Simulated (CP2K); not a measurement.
**NEXAFS of 3-methylpyridine from linear-response TDDFT**

Aim: the absorption lines of gas-phase 3-methylpyridine (N K edge), atom by atom, and how they depend on functional, basis and the core-level correction.

Program: CP2K 2026.2. Level of theory: linear-response TDDFT with core-valence separation, all-electron GAPW. Results are calculated unless marked as measured.

### 1. The structure

Bond lengths: C1–C2 1.495 Å, C2–C3 1.396 Å, C3–C4 1.392 Å, C4–C5 1.385 Å, C5–N6 1.350 Å, C2–C7 1.391 Å, N6–C7 1.352 Å, C1–H8 1.095 Å, C1–H9 1.095 Å, C1–H10 1.094 Å, C3–H11 1.087 Å, C4–H12 1.084 Å, C5–H13 1.086 Å, C7–H14 1.087 Å. Angles: C1–C2–C3 121.4°, C1–C2–C7 121.1°, C3–C2–C7 117.4°, C2–C1–H8 110.9°, C2–C1–H9 110.9°, C2–C1–H10 110.1°, H8–C1–H9 107.2°, H8–C1–H10 108.8°, H9–C1–H10 108.8°, C2–C3–C4 119.7°, C2–C3–H11 120.6°, C4–C3–H11 119.7°, C3–C4–C5 118.3°, C3–C4–H12 121.1°.

### 2. Geometry

The start structure is a rough guess, built from the bonding pattern.

File run.inp:

```
&GLOBAL
  PROJECT mol
  RUN_TYPE GEO_OPT
  PRINT_LEVEL LOW
  PREFERRED_DIAG_LIBRARY SCALAPACK
&END GLOBAL
&MOTION
  &GEO_OPT
    OPTIMIZER BFGS
    MAX_ITER 60
    MAX_FORCE 6.0E-4
    MAX_DR 6.0E-3
    RMS_DR 3.0E-3
  &END GEO_OPT
&END MOTION
&FORCE_EVAL
  &DFT
    BASIS_SET_FILE_NAME BASIS_MOLOPT_UZH
    POTENTIAL_FILE_NAME POTENTIAL_UZH
    CHARGE 0
    &MGRID
      CUTOFF 320
      REL_CUTOFF 40
    &END MGRID
    &SCF
      EPS_SCF 1.0E-6
      MAX_SCF 60
    &END SCF
    &XC
      &XC_FUNCTIONAL PBE
      &END XC_FUNCTIONAL
    &END XC
  &END DFT
  &SUBSYS
    &CELL
      ABC 13 13 13
      PERIODIC XYZ
    &END CELL
    &TOPOLOGY
      &CENTER_COORDINATES
      &END CENTER_COORDINATES
    &END TOPOLOGY
    &COORD
      C    -2.077600    0.159900    0.028300
      C    -0.596300   -0.032400   -0.036200
      C     0.285700    1.015900    0.232100
      C     1.658300    0.788500    0.194800
      C     2.104200   -0.488900   -0.100500
      N     1.283600   -1.530700   -0.351300
      C    -0.044600   -1.280000   -0.308400
      H    -2.589900   -0.513600   -0.666700
      H    -2.351100    1.183000   -0.250300
      H    -2.438000   -0.037800    1.042500
      H    -0.089000    2.008200    0.469300
      H     2.363300    1.587400    0.394200
      H     3.165600   -0.715700   -0.141500
      H    -0.674100   -2.143700   -0.506200
    &END COORD
    &KIND C
      BASIS_SET TZV2P-MOLOPT-PBE-GTH-q4
      POTENTIAL GTH-PBE-q4
    &END KIND
    &KIND N
      BASIS_SET TZV2P-MOLOPT-PBE-GTH-q5
      POTENTIAL GTH-PBE-q5
    &END KIND
    &KIND H
      BASIS_SET TZV2P-MOLOPT-PBE-GTH-q1
      POTENTIAL GTH-PBE-q1
    &END KIND
  &END SUBSYS
&END FORCE_EVAL
```

The run is started by

```sh
$ OMP_NUM_THREADS=2 cp2k.psmp -i run.inp -o run.out
```

Numbers of over 12 decimals in the logs are rounded to 6 here.

The log of the run:

```text
 [... set-up and first SCF ...]
    18 DIIS/Diag.  0.58E-06    1.3     0.00000095       -48.2256372513 -3.80E-12
  *** SCF run converged in    18 steps ***
  Electronic density on regular grids:        -36.0000000000        0.0000000000
  Core density on regular grids:               35.9999999973       -0.0000000027
  Total charge density on r-space grids:       -0.0000000026
  Total charge density g-space grids:          -0.0000000026
  Overlap energy of the core charge distribution:               3.40337e-06
[...]
Total charge density on r-space grids:       -0.0000000025
  Total charge density g-space grids:          -0.0000000025
  Overlap energy of the core charge distribution:               2.93994e-06
  Self energy of the core charge distribution:               -114.681934
  Core Hamiltonian energy:                                     35.748756
  Hartree energy:                                              46.158157
  Exchange-correlation energy:                                -15.451594
  Total energy:                                               -48.226611
 ENERGY| Total FORCE_EVAL ( QS ) energy [hartree]            -48.226611
```

It took 4.2 min on 2 threads of Arm Neoverse V2, shared host; peak memory 1.2 GiB; 5.9 min of CPU time.

The optimisation converged. Bond lengths (Å): C1–C2 1.505, C2–C3 1.400, C2–C7 1.404, C3–C4 1.395, C4–C5 1.398, C5–N6 1.344, N6–C7 1.343, C–H 1.090 to 1.101.

### 3. N K edge, PBEh(45%), aug-cc-pVDZ

One atom of each bonding pattern is excited: N6 (bonded to 2 C).

File run.inp:

```
&GLOBAL
  PROJECT mol
  RUN_TYPE ENERGY
  PRINT_LEVEL LOW
  PREFERRED_DIAG_LIBRARY SCALAPACK
&END GLOBAL
&FORCE_EVAL
  &DFT
    BASIS_SET_FILE_NAME EMSL_BASIS_SETS
    POTENTIAL_FILE_NAME POTENTIAL
    AUTO_BASIS RI_XAS MEDIUM
    CHARGE 0
    &MGRID
      CUTOFF 300
      REL_CUTOFF 50
      NGRIDS 5
    &END MGRID
    &QS
      METHOD GAPW
    &END QS
    &POISSON
      PERIODIC NONE
      PSOLVER WAVELET
    &END POISSON
    &SCF
      SCF_GUESS ATOMIC
      EPS_SCF 1.0E-07
      MAX_SCF 60
    &END SCF
    &XC
      &XC_FUNCTIONAL
        &HYB_GGA_XC_PBEH
          _BETA 0.45
        &END HYB_GGA_XC_PBEH
      &END XC_FUNCTIONAL
      &HF
        FRACTION 0.45
        &MEMORY
          MAX_MEMORY 4800
        &END MEMORY
      &END HF
    &END XC
    &XAS_TDP
      &DONOR_STATES
        DEFINE_EXCITED BY_INDEX
        ATOM_LIST 6
        STATE_TYPES 1s
        N_SEARCH 7
        LOCALIZE
      &END DONOR_STATES
      TAMM_DANCOFF T
      N_EXCITED 30
      GRID N 150 200
      &KERNEL
        RI_REGION 3
        &XC_FUNCTIONAL
          &HYB_GGA_XC_PBEH
            _BETA 0.45
          &END HYB_GGA_XC_PBEH
        &END XC_FUNCTIONAL
        &EXACT_EXCHANGE
          FRACTION 0.45
        &END EXACT_EXCHANGE
      &END KERNEL
    &END XAS_TDP
    &LOCALIZE
    &END LOCALIZE
  &END DFT
  &SUBSYS
    &CELL
      ABC 14 14 14
      PERIODIC NONE
    &END CELL
    &TOPOLOGY
      &CENTER_COORDINATES
      &END CENTER_COORDINATES
    &END TOPOLOGY
    &COORD
      C    -2.088598    0.154054    0.025400
      C    -0.595163   -0.024204   -0.020592
      C     0.293449    1.025932    0.240471
      C     1.667237    0.788394    0.201010
      C     2.117347   -0.501428   -0.093816
      N     1.290567   -1.528927   -0.354640
      C    -0.027899   -1.273563   -0.318149
      H    -2.593395   -0.547993   -0.651300
      H    -2.382057    1.174164   -0.254427
      H    -2.477070   -0.033567    1.038376
      H    -0.088831    2.022973    0.467490
      H     2.381422    1.588977    0.393010
      H     3.186634   -0.723859   -0.129551
      H    -0.683642   -2.120953   -0.543284
    &END COORD
    &KIND C
      BASIS_SET aug-cc-pVDZ
      POTENTIAL ALL
    &END KIND
    &KIND N
      BASIS_SET aug-cc-pVDZ
      POTENTIAL ALL
    &END KIND
    &KIND H
      BASIS_SET aug-cc-pVDZ
      POTENTIAL ALL
    &END KIND
  &END SUBSYS
&END FORCE_EVAL
```

The log of the run:

```text
[banner, memory and clock lines left out]
 [... set-up lines ...]
 [... banner ...]
 TOTAL NUMBERS AND MAXIMUM NUMBERS
  Total number of            - Atomic kinds:                                   3
                             - Atoms:                                         14
                             - Shell sets:                                    91
                             - Shells:                                        98
                             - Primitive Cartesian functions:                168
                             - Cartesian basis functions:                    238
                             - Spherical basis functions:                    224
  Maximum angular momentum of the orbital basis functions:                     2
 SCF PARAMETERS         Density guess:                                    ATOMIC
                        max_scf:                                              60
                        max_scf_history:                                       0
                        max_diis:                                              4
                        eps_scf:                                        1.00E-07
                        eps_scf_history:                                0.00E+00
                        eps_diis:                                       1.00E-01
                        eps_eigval:                                     1.00E-05
                        level_shift [a.u.]:                             0.000000
                        Mixing method:                           DIRECT_P_MIXING
                        No outer SCF
 Extrapolation method: initial_guess
 Number of electrons:                                                         50
 Number of occupied orbitals:                                                 25
 Number of molecular orbitals:                                                25
 Number of orbital functions:                                                224
 Number of independent orbital functions:                                    224
 SCF WAVEFUNCTION OPTIMIZATION
  Step     Update method      Time    Convergence         Total energy    Change
     1 P_Mix/Diag. 0.40E+00   23.7     2.32107391      -289.4982605895 -2.89E+02
     2 P_Mix/Diag. 0.40E+00    4.4     1.37195161      -288.3555901322  1.14E+00
     3 P_Mix/Diag. 0.40E+00    4.4     0.81070851      -287.8384596033  5.17E-01
     4 P_Mix/Diag. 0.40E+00    4.3     0.47525284      -287.5926575103  2.46E-01
     5 P_Mix/Diag. 0.40E+00    4.4     0.27655637      -287.4691515054  1.24E-01
     6 P_Mix/Diag. 0.40E+00    4.3     0.15942458      -287.4039365061  6.52E-02
     7 P_Mix/Diag. 0.40E+00    4.3     0.09086211      -287.3681107253  3.58E-02
     8 DIIS/Diag.  0.18E-02    4.3     0.09062962      -287.3478480804  2.03E-02
     9 DIIS/Diag.  0.17E-03    4.3     0.00025091      -287.3193190067  2.85E-02
    10 DIIS/Diag.  0.93E-04    4.3     0.00036632      -287.3193190916 -8.48E-08
    11 DIIS/Diag.  0.98E-04    4.4     0.00015775      -287.3193191155 -2.40E-08
    12 DIIS/Diag.  0.86E-05    4.4     0.00003354      -287.3193191259 -1.04E-08
    13 DIIS/Diag.  0.65E-05    4.3     0.00000941      -287.3193191261 -1.58E-10
    14 DIIS/Diag.  0.34E-05    4.3     0.00000240      -287.3193191261 -3.63E-11
    15 DIIS/Diag.  0.17E-05    4.3     0.00000190      -287.3193191261 -8.07E-12
    16 DIIS/Diag.  0.18E-06    4.3     0.00000063      -287.3193191261 -3.75E-12
    17 DIIS/Diag.  0.15E-06    4.3     0.00000026      -287.3193191261  1.71E-13
    18 DIIS/Diag.  0.37E-07    4.3     0.00000003      -287.3193191261  2.27E-13
  *** SCF run converged in    18 steps ***
  Electronic density on regular grids:        -36.9293697776       13.0706302224
  Core density on regular grids:               50.0000000000       -0.0000000000
  Hard and soft densities (Lebedev):         -292.9427028535     -279.8720722043
  Total Rho_soft + Rho1_hard - Rho1_soft      -50.0000004268
  Total charge density (r-space):              -0.0000004268
  Total Rho_soft + Rho0_soft (g-space):        -0.0000005000
  Overlap energy of the core charge distribution:               1.07516e-05
  Self energy of the core charge distribution:               -232.349374
  Core Hamiltonian energy:                                    -48.110466
  Hartree energy:                                              91.917418
  Exchange-correlation energy:                                 -9.479081
  Hartree-Fock Exchange energy:                               -18.071089
  GAPW| Exc from hard and soft atomic rho1:                   -14.178914
  GAPW| local Eh = 1 center integrals:                        -57.047825
  Total energy:                                              -287.319319
  !===========================================================================!
  !                              XAS TDP                                      !
  !    Starting TDDFPT driven X-rays absorption spectroscopy calculations     !
  !===========================================================================!
  # Create and initialize the XAS_TDP environment
 LOCALIZE| The spread relative to a set of orbitals is computed
 LOCALIZE| Orbitals to be localized: Those with index between          1 and        7
 LOCALIZE| Spread defined by the Berry phase operator
 LOCALIZE| Optimal unitary transformation generated by Jacobi algorithm
  XAS_TDP| Reference calculation: Restricted Closed-Shell Kohn-Sham
  XAS_TDP| Tamm-Dancoff Approximation (TDA): On
  XAS_TDP| Transition Dipole Representation: VELOCITY
  XAS_TDP| EPS_PGF_XAS: 1.0E-05 (= EPS_PGF_ORB)
  XAS_TDP| EPS_FILTER: 1.0E-10
  XAS_TDP| Radial Grid(s) Info: Kind,  na,  nr
                                   N, 150, 200
  XAS_TDP| RI Region's Radius:  3.00 Ang
  XAS_TDP| XC Kernel Functional(s) used for the kernel:
 [... set-up lines ...]
  XAS_TDP| Exact Exchange Kernel: Yes
  EXACT_EXCHANGE| Scale: 0.450
  EXACT_EXCHANGE| Potential : Coulomb
  EXACT_EXCHANGE| EPS_SCREENING: 1.0E-08
  XAS_TDP| Overlap matrix occupation:  1.00
  # Localizing core orbitals for better identification
    Spread Functional     sum_in -w_i ln(|z_in|^2)    sum_in w_i(1-|z_in|^2)
                          sum_in w_i(1-|z_in|^2)/n
    Initial Spread (Berry) :                 2.3359877240        2.3143346409
                                             0.3306192344
    Localization by iterative Jacobi rotation
    Localization  for spin   1 converged in      3 iterations
    Spread Functional     sum_in -w_i ln(|z_in|^2)    sum_in w_i(1-|z_in|^2)
                          sum_in w_i(1-|z_in|^2)/n
    Total Spread (Berry) :                   0.6615587432        0.6609652242
                                             0.0944236035
  # Diagonalize localized MOs wrt the KS matrix in the subspace of each excited
    atom for better donor state identification.
  # Assign the relevant subset of the    7  lowest energy MOs to excited atoms
                    Associated    Associated        Distance to   MO spread (Ang^2)
  Spin  MO index    atom index     atom kind    MO center (Ang)   -w_i ln(|z_ij|^2)
     1         1             6             N          1.806E-04           1.985E-02
  # Integrating the xc kernel on the atomic grids ...
      Excited atom, natoms in RI_REGION:
                 6                    8
  # Computing the RI 3-center Coulomb integrals ...
  # Computing the RI 3-center Exchange integrals for batch    1(/   1) of 1 atoms of kind: N
  # Start of calculations for donor state of type 1s for atom   6 of kind N
    The following localized MO(s) have been associated with the donor state(s)
    based on the overlap with the components of a minimal STO basis:
                                             Spin   MO index     overlap(sum)
                                                1          1          0.99195
    The next best overlap for spin 1 is 0.00000 for MO with index    1
    Mulliken population analysis retricted to the associated MO(s) yields:
                                                  Spin  MO index     charge
                                                     1         1      0.992
    Calculations done:
    First singlet XAS excitation energy (eV):                394.776001
  !===========================================================================!
  !     End of TDDFPT driven X-rays absorption spectroscopy calculations      !
  !===========================================================================!
 ENERGY| Total FORCE_EVAL ( QS ) energy [hartree]           -287.319319
```

It took 1.8 min on 2 threads; peak memory 2.7 GiB; 3 min of CPU time.

224 basis functions. The leading line of an atom is its first one with 35 % of the strongest within 2.5 eV of its lowest line over the strength cut. The first lines with a strength over 0.0015, states within 0.01 eV together:

| atom | energy (eV) | states | strength, one atom |
| --- | --- | --- | --- |
| N6 (bonded to 2 C) | 394.78 | 1 | 0.0519 |
|  | 401.49 | 1 | 0.0025 |
|  | 401.72 | 1 | 0.0053 |
|  | 402.21 | 1 | 0.0033 |
|  | 402.37 | 1 | 0.0021 |
|  | 402.69 | 1 | 0.0018 |
|  | 402.92 | 1 | 0.0026 |

On this uncorrected scale the thresholds (GW2X ionisation energy less its shift, from the run below) lie at N6 400.5 eV; lines above them are discretised continuum.

Broadened with Gaussians of full width 0.5 eV, alike atoms added (oscillator strength per eV; rows of zeros left out):

| E (eV) | sum |
| --- | --- |
| 394.25 | 0.005 |
| 394.50 | 0.042 |
| 394.75 | 0.096 |
| 395.00 | 0.056 |
| 395.25 | 0.008 |
| 399.50 | 0.001 |
| 399.75 | 0.002 |
| 400.00 | 0.003 |
| 400.25 | 0.003 |
| 400.50 | 0.002 |
| 400.75 | 0.001 |
| 401.00 | 0.002 |
| 401.25 | 0.005 |
| 401.50 | 0.011 |
| 401.75 | 0.013 |
| 402.00 | 0.011 |
| 402.25 | 0.013 |
| 402.50 | 0.011 |
| 402.75 | 0.010 |
| 403.00 | 0.011 |
| 403.25 | 0.017 |
| 403.50 | 0.029 |
| 403.75 | 0.034 |

### 4. GW2X correction, N K edge

Changed: GW2X switched on. The orbitals of the earlier run with this functional and basis are copied in, so most of the SCF is skipped.

Edit run.inp of step 3 so:

```diff
@@ -25,3 +25,3 @@
     &SCF
-      SCF_GUESS ATOMIC
+      SCF_GUESS RESTART
       EPS_SCF 1.0E-07
@@ -64,2 +64,4 @@
       &END KERNEL
+      &GW2X
+      &END GW2X
     &END XAS_TDP
```

The log of the run:

```text
 [... SCF ...]
 Total energy:                                              -287.319319
 [...]
  # Start of calculations for donor state of type 1s for atom   6 of kind N
    The following localized MO(s) have been associated with the donor state(s)
    based on the overlap with the components of a minimal STO basis:
                                             Spin   MO index     overlap(sum)
                                                1          1          0.99195
    The next best overlap for spin 1 is 0.00000 for MO with index    1
    Mulliken population analysis retricted to the associated MO(s) yields:
                                                  Spin  MO index     charge
                                                     1         1      0.992
    - GW2X correction for donor MO with spin  1 and MO index    1:
                             iteration                convergence (eV)
                                     1                       13.825398
                                     2                        4.048768
                                     3                        0.113864
                                     4                        0.000073
      Final GW2X shift for this donor MO (eV):   4.799248
    Calculations done:
    First singlet XAS excitation energy (eV):                399.575249
    Ionization potentials for XPS (GW2X):                    405.298842
  !===========================================================================!
  !     End of TDDFPT driven X-rays absorption spectroscopy calculations      !
  !===========================================================================!
 ENERGY| Total FORCE_EVAL ( QS ) energy [hartree]           -285.748212
```

Run time: 34 s. Hardware: 2 threads; peak memory 2.9 GiB.

The closing ENERGY line (-285.748 Ha) differs from the SCF total energy (-287.319 Ha); it is printed after the GW2X step and isn't used here.

Against PBEh(45%) in aug-cc-pVDZ, the leading line moves by +4.79 eV, to 399.57 eV.

| atom | GW2X shift (eV) | core ionisation energy (eV) | leading line (eV) | term value (eV) |
| --- | --- | --- | --- | --- |
| N6 | 4.80 | 405.30 | 399.57 | 5.73 |

### 5. Another functional, N K edge

Changed: functional from PBEh(45%) to PBE0.

Edit run.inp of step 3 so:

```diff
@@ -32,3 +32,2 @@
         &HYB_GGA_XC_PBEH
-          _BETA 0.45
         &END HYB_GGA_XC_PBEH
@@ -36,3 +35,3 @@
       &HF
-        FRACTION 0.45
+        FRACTION 0.25
         &MEMORY
@@ -57,3 +56,2 @@
           &HYB_GGA_XC_PBEH
-            _BETA 0.45
           &END HYB_GGA_XC_PBEH
@@ -61,3 +59,3 @@
         &EXACT_EXCHANGE
-          FRACTION 0.45
+          FRACTION 0.25
         &END EXACT_EXCHANGE
```

The log of the run:

```text
 [... SCF ...]
 Total energy:                                              -287.291577
 [...]
  # Start of calculations for donor state of type 1s for atom   6 of kind N
    The following localized MO(s) have been associated with the donor state(s)
    based on the overlap with the components of a minimal STO basis:
                                             Spin   MO index     overlap(sum)
                                                1          1          0.99013
    The next best overlap for spin 1 is 0.00000 for MO with index    1
    Mulliken population analysis retricted to the associated MO(s) yields:
                                                  Spin  MO index     charge
                                                     1         1      0.990
    Calculations done:
    First singlet XAS excitation energy (eV):                388.173343
  !===========================================================================!
  !     End of TDDFPT driven X-rays absorption spectroscopy calculations      !
  !===========================================================================!
 ENERGY| Total FORCE_EVAL ( QS ) energy [hartree]           -287.291577
```

The job ended after 4.1 min (2 threads; peak memory 2.8 GiB).

Against PBEh(45%) in aug-cc-pVDZ, the leading line moves by -6.61 eV, to 388.17 eV; the strength of N6's goes from 0.0519 to 0.0398. The next line of N6 over the strength cut lies 5.01 eV higher, against 6.71.

(Continued in part 2 of 2.)

[Banner, clock and machine lines of the logs are left out without a mark of their own.]

[Logs are printed without paths, hosts, clocks, repeated set-up lines and the standing remarks that a program may print on its own settings, such as how far it seeks lower states.]

[Hosts, paths, dates, database ids (printed as entryN), source tags and the programs' standing remarks are cut or masked in the printed files.]
